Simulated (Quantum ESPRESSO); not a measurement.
# Si, zinc blende or diamond type, strained in the (001) plane, stepped through biaxial strain in the plane, part 2 of 5

Aim: how the results for Si, zinc blende or diamond type, strained in the (001) plane change with biaxial strain in the plane.

Quantum ESPRESSO 7.5; plane-wave DFT, PBE, GBRV ultrasoft pseudopotentials.

So far. Step 2 (Variable-cell relaxation of the reference):  The last row is no step: it is a fresh SCF in the final cell with a new plane-wave basis, +0 meV from the row before.

## (3) Variable-cell relaxation, -4 %

What the set-up leaves free in this member is relaxed.

Contents of m0.relax.in:

```
&control
  prefix = 'm0.relax'
  outdir = './out'
  pseudo_dir = './pseudo'
  nstep = 40
  forc_conv_thr = 0.001
  calculation = 'vc-relax'
/
&system
  ibrav = 0
  nat = 4
  ntyp = 1
  ecutwfc = 50
  ecutrho = 250
  occupations = 'fixed'
/
&electrons
  conv_thr = 1e-10
  mixing_beta = 0.6
  electron_maxstep = 120
/
&ions
/
&cell
  cell_dofree = 'z'
  press_conv_thr = 0.3
/
ATOMIC_SPECIES
  Si  28.0850  si_pbe_v1.uspp.F.UPF
CELL_PARAMETERS angstrom
  3.71475165600000 0.00000000000000 0.00000000000000
  0.00000000000000 3.71475165600000 0.00000000000000
  0.00000000000000 0.00000000000000 5.45847407600000
ATOMIC_POSITIONS crystal
  Si  0.000000000000 0.000000000000 0.000000000000
  Si  0.500000000000 0.000000000000 0.250000010400
  Si  0.500000000000 0.500000000000 0.500000000000
  Si  0.000000000000 0.500000000000 0.749999989600
K_POINTS automatic
  6 6 6 0 0 0
```

Started as:

```bash
> OMP_NUM_THREADS=1 mpirun -n 4 pw.x -nk 4 -in m0.relax.in > m0.relax.out
```

Log:

```text
[banner, memory and clock lines left out]
Program PWSCF v.7.5 starts
[citation notice left out]

[...]
Message from routine setup:
[...]
bravais-lattice index     =            0
     lattice parameter (alat)  =       7.0199  a.u.
     unit-cell volume          =     508.3086 (a.u.)^3
     number of atoms/cell      =            4
     number of atomic types    =            1
     number of electrons       =        16.00
     number of Kohn-Sham states=            8
     kinetic-energy cutoff     =      50.0000  Ry
     charge density cutoff     =     250.0000  Ry
     scf convergence threshold =      1.0E-10
     mixing beta               =       0.6000
     number of iterations used =            8  plain     mixing
     energy convergence thresh.=      1.0E-04
     force convergence thresh. =      1.0E-03
     press convergence thresh. =      3.0E-01
     Exchange-correlation= SLA  PW   PBE  PBE
                           (   1   4   3   4   0   0   0)
     nstep                     =           40

[...]
PseudoPot. # 1 for Si read from file:
     ./pseudo/si_pbe_v1.uspp.F.UPF
     Pseudo is Ultrasoft + core correction, Zval =  4.0
     Generated by new atomic code, or converted to UPF format
     Using radial grid of  899 points,  6 beta functions with:
                l(1) =   0
                l(2) =   0
                l(3) =   1
                l(4) =   1
                l(5) =   2
                l(6) =   2
     Q(r) pseudized with  8 coefficients,  rinner =    0.900   0.900   0.900
                                                       0.900   0.900

     atomic species   valence    mass     pseudopotential
     Si                4.00    28.08500     Si( 1.00)

      8 Sym. Ops. (no inversion) found

[...]
number of k points=    40
[...]
Dense  grid:    33927 G-vectors     FFT dimensions: (  36,  36,  54)

     Smooth grid:    24263 G-vectors     FFT dimensions: (  32,  32,  48)

     Initial potential from superposition of free atoms

     starting charge      15.9973, renormalised to      16.0000
     Starting wfcs are   16 randomized atomic wfcs

     per-process dynamical memory:    29.8 Mb

     Self-consistent Calculation

     iteration #  1     ecut=    50.00 Ry     beta= 0.60
     Davidson diagonalization with overlap
     ethr =  1.00E-02,  avg # of iterations =  2.0

     Threshold (ethr) on eigenvalues was too large:
     Diagonalizing with lowered threshold

     Davidson diagonalization with overlap
     ethr =  7.17E-04,  avg # of iterations =  1.1

     total energy              =     -38.36813660 Ry
     estimated scf accuracy    <       0.12324160 Ry

     iteration #  2     ecut=    50.00 Ry     beta= 0.60
[...]
total energy              =     -38.37061777 Ry
     estimated scf accuracy    <       0.01152577 Ry

     iteration #  3     ecut=    50.00 Ry     beta= 0.60
[...]
total energy              =     -38.37176368 Ry
     estimated scf accuracy    <       0.00020792 Ry

     iteration #  4     ecut=    50.00 Ry     beta= 0.60
[...]
total energy              =     -38.37195370 Ry
     estimated scf accuracy    <       0.00000593 Ry

     iteration #  5     ecut=    50.00 Ry     beta= 0.60
[...]
total energy              =     -38.37196166 Ry
     estimated scf accuracy    <       0.00000069 Ry

     iteration #  6     ecut=    50.00 Ry     beta= 0.60
[...]
total energy              =     -38.37196186 Ry
     estimated scf accuracy    <       0.00000002 Ry

     iteration #  7     ecut=    50.00 Ry     beta= 0.60
[...]
total energy              =     -38.37196186 Ry
     estimated scf accuracy    <       0.00000003 Ry

     iteration #  8     ecut=    50.00 Ry     beta= 0.60
[...]
total energy              =     -38.37196187 Ry
     estimated scf accuracy    <          4.3E-10 Ry

     iteration #  9     ecut=    50.00 Ry     beta= 0.60
[...]
total energy              =     -38.37196187 Ry
     estimated scf accuracy    <          1.0E-10 Ry

     iteration # 10     ecut=    50.00 Ry     beta= 0.60
[...]
End of self-consistent calculation

          k = 0.0000 0.0000 0.0000 (  3007 PWs)   bands (ev):

    -5.5380  -1.3304  -1.3304   4.0483   4.0483   6.6613   6.9535   6.9535

          k = 0.0000 0.0000 0.1134 (  3015 PWs)   bands (ev):

    -5.4157  -2.5685   0.0664   4.1578   4.1578   6.0150   6.5002   6.5002

[...]
highest occupied level (ev):     6.9535

!    total energy              =     -38.37196187 Ry
     estimated scf accuracy    <          1.8E-13 Ry

     The total energy is the sum of the following terms:
     one-electron contribution =      11.18963880 Ry
     hartree contribution      =       2.12398702 Ry
     xc contribution           =     -17.39128589 Ry
     ewald contribution        =     -34.29430181 Ry

     convergence has been achieved in  10 iterations

     Forces acting on atoms (cartesian axes, Ry/au):

     atom    1 type  1   force =     0.00000000    0.00000000    0.00000000
     atom    2 type  1   force =     0.00000000    0.00000000    0.00000002
     atom    3 type  1   force =     0.00000000    0.00000000    0.00000000
     atom    4 type  1   force =     0.00000000    0.00000000   -0.00000002

     Total force =     0.000000     Total SCF correction =     0.000000
     SCF correction compared to forces is large: reduce conv_thr to get better values

     Computing stress (Cartesian axis) and pressure

          total   stress  (Ry/bohr**3)                   (kbar)     P=       85.99
   0.00068077   0.00000000   0.00000000          100.15        0.00        0.00
   0.00000000   0.00068077   0.00000000            0.00      100.15        0.00
   0.00000000   0.00000000   0.00039207            0.00        0.00       57.68

     BFGS Geometry Optimization
     Energy error            =      1.9E-03 Ry
     Gradient error          =      1.5E-08 Ry/Bohr
     Cell gradient error     =      5.8E+01 kbar

     number of scf cycles    =   1
     number of bfgs steps    =   0

     enthalpy           new  =     -38.3719618673 Ry

     new trust radius        =       0.0441971323 bohr
     new conv_thr            =            1.0E-10 Ry

     new unit-cell volume =    513.29084 a.u.^3 (    76.06185 Ang^3 )
     density =      2.45254 g/cm^3

CELL_PARAMETERS (angstrom)
   3.714751656   0.000000000   0.000000000
   0.000000000   3.714751656   0.000000000
   0.000000000   0.000000000   5.511976275

ATOMIC_POSITIONS (crystal)
Si               0.0000000000        0.0000000000        0.0000000000
Si               0.5000000000        0.0000000000        0.2500000119
Si               0.5000000000        0.5000000000        0.5000000000
Si               0.0000000000        0.5000000000        0.7499999881

[...]
NEW-OLD atomic charge density approx. for the potential
     New effective cutoffs (rho, wfc):  249.36   49.98

     per-process dynamical memory:    65.7 Mb

[...]
!    total energy              =     -38.37358533 Ry
[...]
Total force =     0.000000     Total SCF correction =     0.000000
[...]
number of bfgs steps    =   1
[...]
new trust radius        =       0.0659731631 bohr
[...]
!    total energy              =     -38.37480327 Ry
[...]
Total force =     0.000000     Total SCF correction =     0.000000
[...]
number of bfgs steps    =   2
[...]
new trust radius        =       0.0226776985 bohr
[...]
!    total energy              =     -38.37489146 Ry
[...]
Total force =     0.000000     Total SCF correction =     0.000000
[...]
Self-consistent Calculation

     iteration #  1     ecut=    50.00 Ry     beta= 0.60
     Davidson diagonalization with overlap
     ethr =  1.00E-06,  avg # of iterations = 10.2

     total energy              =     -38.37176273 Ry
     estimated scf accuracy    <       0.11940591 Ry

[...]
iteration #  9     ecut=    50.00 Ry     beta= 0.60
[...]
End of self-consistent calculation

          k = 0.0000 0.0000 0.0000 (  3135 PWs)   bands (ev):

    -5.6415  -1.6547  -1.6547   3.9713   3.9713   6.1949   6.7212   6.7212

          k = 0.0000 0.0000 0.1102 (  3120 PWs)   bands (ev):

    -5.5261  -2.8326  -0.3179   4.0748   4.0748   5.5335   6.2911   6.2911

[...]
highest occupied level (ev):     6.7212

!    total energy              =     -38.37489619 Ry
     estimated scf accuracy    <          3.3E-13 Ry

     The total energy is the sum of the following terms:
     one-electron contribution =      10.75582685 Ry
     hartree contribution      =       2.16317927 Ry
     xc contribution           =     -17.31548014 Ry
     ewald contribution        =     -33.97842217 Ry

     convergence has been achieved in   9 iterations

     Forces acting on atoms (cartesian axes, Ry/au):

     atom    1 type  1   force =     0.00000000    0.00000000    0.00000000
     atom    2 type  1   force =     0.00000000    0.00000000    0.00000002
     atom    3 type  1   force =     0.00000000    0.00000000    0.00000000
     atom    4 type  1   force =     0.00000000    0.00000000   -0.00000002

     Total force =     0.000000     Total SCF correction =     0.000000
     SCF correction compared to forces is large: reduce conv_thr to get better values

     Computing stress (Cartesian axis) and pressure

          total   stress  (Ry/bohr**3)                   (kbar)     P=       50.90
   0.00051846  -0.00000000   0.00000000           76.27       -0.00        0.00
  -0.00000000   0.00051846   0.00000000           -0.00       76.27        0.00
   0.00000000   0.00000000   0.00000120            0.00        0.00        0.18

[...]
```

The job ended after 46 s (4 MPI ranks of Intel Xeon at 2.70GHz, shared host; peak memory 0.4 GiB; 3.1 min of CPU time).

Relaxation path:

| step | energy less that of the first step (eV) | largest force (eV/Å) | volume (Å³) |
| --- | --- | --- | --- |
| 1 | 0.0000 | 0.0000 | 75.32 |
| 2 | -0.0221 | 0.0000 | 76.06 |
| 3 | -0.0387 | 0.0000 | 77.17 |
| 4 | -0.0399 | 0.0000 | 77.55 |
| 5 | -0.0399 | 0.0000 | 77.55 |

| conventional cell, symmetrised | before | after | change |
| --- | --- | --- | --- |
| a (Å) | 3.715 | 3.715 | +0.0 % |
| b (Å) | 3.715 | 3.715 | +0.0 % |
| c (Å) | 5.458 | 5.620 | +3.0 % |
| volume (Å³/atom) | 18.83 | 19.39 | +3.0 % |

 The last row is no step: it is a fresh SCF in the final cell with a new plane-wave basis, -0 meV from the row before.

Read from the output:

```
free energy                    : -522.1171 eV
valence top, on the run's zero : 6.721 eV
```

## (4) Self-consistent run, -4 %

The self-consistent run of this member.

Contents of m0.scf.in:

```
&control
  prefix = 'm0.scf'
  outdir = './out'
  pseudo_dir = './pseudo'
  calculation = 'scf'
  tprnfor = .true.
/
&system
  ibrav = 0
  nat = 4
  ntyp = 1
  ecutwfc = 40
  ecutrho = 200
  occupations = 'fixed'
  nbnd = 12
/
&electrons
  conv_thr = 1e-09
  mixing_beta = 0.6
  electron_maxstep = 120
/
ATOMIC_SPECIES
  Si  28.0850  si_pbe_v1.uspp.F.UPF
CELL_PARAMETERS angstrom
  3.71475165600000 0.00000000000000 0.00000000000000
  0.00000000000000 3.71475165600000 0.00000000000000
  0.00000000000000 0.00000000000000 5.62001604600000
ATOMIC_POSITIONS crystal
  Si  0.000000000000 0.000000000000 0.000000000000
  Si  0.500000000000 0.000000000000 0.249999996700
  Si  0.500000000000 0.500000000000 0.500000000000
  Si  0.000000000000 0.500000000000 0.750000003300
K_POINTS automatic
  6 6 6 0 0 0
```

Started as:

```bash
> OMP_NUM_THREADS=1 mpirun -n 4 pw.x -nk 4 -in m0.scf.in > m0.scf.out
```

Log:

```text
[banner, memory and clock lines left out]
Program PWSCF v.7.5 starts
[citation notice left out]

[...]
Message from routine setup:
[...]
bravais-lattice index     =            0
     lattice parameter (alat)  =       7.0199  a.u.
     unit-cell volume          =     523.3518 (a.u.)^3
     number of atoms/cell      =            4
     number of atomic types    =            1
     number of electrons       =        16.00
     number of Kohn-Sham states=           12
     kinetic-energy cutoff     =      40.0000  Ry
     charge density cutoff     =     200.0000  Ry
     scf convergence threshold =      1.0E-09
     mixing beta               =       0.6000
     number of iterations used =            8  plain     mixing
     Exchange-correlation= SLA  PW   PBE  PBE
                           (   1   4   3   4   0   0   0)

[...]
PseudoPot. # 1 for Si read from file:
     ./pseudo/si_pbe_v1.uspp.F.UPF
     Pseudo is Ultrasoft + core correction, Zval =  4.0
     Generated by new atomic code, or converted to UPF format
     Using radial grid of  899 points,  6 beta functions with:
                l(1) =   0
                l(2) =   0
                l(3) =   1
                l(4) =   1
                l(5) =   2
                l(6) =   2
     Q(r) pseudized with  8 coefficients,  rinner =    0.900   0.900   0.900
                                                       0.900   0.900

     atomic species   valence    mass     pseudopotential
     Si                4.00    28.08500     Si( 1.00)

      8 Sym. Ops. (no inversion) found

[...]
number of k points=    40
[...]
Dense  grid:    25055 G-vectors     FFT dimensions: (  32,  32,  48)

     Smooth grid:    17871 G-vectors     FFT dimensions: (  30,  30,  45)

     Initial potential from superposition of free atoms

     starting charge      15.9973, renormalised to      16.0000
     Starting wfcs are   16 randomized atomic wfcs

     per-process dynamical memory:    24.0 Mb

     Self-consistent Calculation

     iteration #  1     ecut=    40.00 Ry     beta= 0.60
     Davidson diagonalization with overlap
     ethr =  1.00E-02,  avg # of iterations =  3.4

     Threshold (ethr) on eigenvalues was too large:
     Diagonalizing with lowered threshold

     Davidson diagonalization with overlap
     ethr =  6.94E-04,  avg # of iterations =  1.8

     total energy              =     -38.37142174 Ry
     estimated scf accuracy    <       0.11778867 Ry

     iteration #  2     ecut=    40.00 Ry     beta= 0.60
[...]
total energy              =     -38.37399972 Ry
     estimated scf accuracy    <       0.01069337 Ry

     iteration #  3     ecut=    40.00 Ry     beta= 0.60
[...]
total energy              =     -38.37472317 Ry
     estimated scf accuracy    <       0.00018693 Ry

     iteration #  4     ecut=    40.00 Ry     beta= 0.60
[...]
total energy              =     -38.37486421 Ry
     estimated scf accuracy    <       0.00000290 Ry

     iteration #  5     ecut=    40.00 Ry     beta= 0.60
[...]
total energy              =     -38.37486806 Ry
     estimated scf accuracy    <       0.00000014 Ry

     iteration #  6     ecut=    40.00 Ry     beta= 0.60
[...]
total energy              =     -38.37486809 Ry
     estimated scf accuracy    <       0.00000003 Ry

     iteration #  7     ecut=    40.00 Ry     beta= 0.60
[...]
End of self-consistent calculation

          k = 0.0000 0.0000 0.0000 (  2209 PWs)   bands (ev):

    -5.6414  -1.6546  -1.6546   3.9714   3.9714   6.1949   6.7212   6.7212
     7.5664   7.5665   9.0637   9.0638

          k = 0.0000 0.0000 0.1102 (  2201 PWs)   bands (ev):

    -5.5260  -2.8325  -0.3178   4.0748   4.0748   5.5336   6.2911   6.2911
     7.4702   7.9491   9.0571   9.6553

[...]
highest occupied, lowest unoccupied level (ev):     6.7212    7.0198

!    total energy              =     -38.37486810 Ry
     estimated scf accuracy    <          8.1E-10 Ry

     The total energy is the sum of the following terms:
     one-electron contribution =      10.75587973 Ry
     hartree contribution      =       2.16319499 Ry
     xc contribution           =     -17.31552064 Ry
     ewald contribution        =     -33.97842218 Ry

     convergence has been achieved in   7 iterations

     Forces acting on atoms (cartesian axes, Ry/au):

     atom    1 type  1   force =     0.00000000    0.00000000    0.00000000
     atom    2 type  1   force =     0.00000000    0.00000000   -0.00000121
     atom    3 type  1   force =     0.00000000    0.00000000    0.00000000
     atom    4 type  1   force =     0.00000000    0.00000000    0.00000121

     Total force =     0.000002     Total SCF correction =     0.000010
     SCF correction compared to forces is large: reduce conv_thr to get better values

[...]
```

Wall time 8.7 s (4 MPI ranks); peak memory 0.33 GiB; 33 s of CPU time.

Numbers from this step:

| Property | Result |
| --- | --- |
| free energy | -522.1167 eV |
| conduction bottom, on the run's zero | 7.020 eV |
| gap by band count | 0.2986 eV |

[end of part 2 of 5]

[Logs are printed without paths, hosts, clocks, repeated set-up lines and the standing remarks that a program may print on its own settings, such as how far it seeks lower states.]

[Hosts, paths, dates, database ids (printed as entryN), source tags and the programs' standing remarks are cut or masked in the printed files.]

[Maps of the electrostatic potential energy from the unnamed code leave out the sawtooth potential of an applied field or a dipole correction, so their vacuum need not be flat; planar profiles and work functions include it.]
